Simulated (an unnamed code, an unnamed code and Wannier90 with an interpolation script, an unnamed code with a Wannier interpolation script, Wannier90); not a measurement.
An input for the unnamed code (GaN (honeycomb monolayer)):

```yaml
crystal:
  lattice:
    - [3.2442726431, 0.0, 0.0]
    - [-1.6221363216, 2.8096225257, 0.0]
    - [0.0, 0.0, 23.2]
  atoms:
    - { symbol: Ga, position: [0.3333333333, 0.6666666667, 0.5] }
    - { symbol: "N", position: [0.6666666667, 0.3333333333, 0.5] }
  periodic: [true, true, false]
kpoints:
  mp_grid: { grid: [12, 12, 1] }
hamiltonian:
  xc: pbe
scf:
  occupations: { method: fixed }
  n_extra_bands: 103
output:
  wannier:
    kmesh: [24, 24, 1]
    projections:
      - { species: Ga, l: s, shell: 4 }
      - { species: Ga, l: p, shell: 4 }
      - { species: "N", l: p, shell: 2 }
    minimise: false
    seedname: w
    disentanglement: { window: [-11.47, 10.23], frozen_window: [-11.47, -0.33] }
```

```sh
dft run input.yaml --threads 16 --pin off --max-ram 29491MiB --backend cpu --events-out ev --progress --plain --runs-dir out
```

How long will it take on 16 threads of Arm Neoverse V2, shared host, and how much memory?

It took 25 s; on shared hardware allow 12 s to 50 s. Peak host memory was 4.9 GiB.

[Paths, hosts, dates, memory and timing lines, banners, echoed tables and standing remarks are left out of the program output.]

[Logs are printed without paths, hosts, clocks, repeated set-up lines and the standing remarks that a program may print on its own settings, such as how far it seeks lower states.]

[Runs of the session that timed out or met a known fault of the program may be left out.]

[Hosts, paths, dates, database ids (printed as entryN), source tags and the programs' standing remarks are cut or masked in the printed files.]
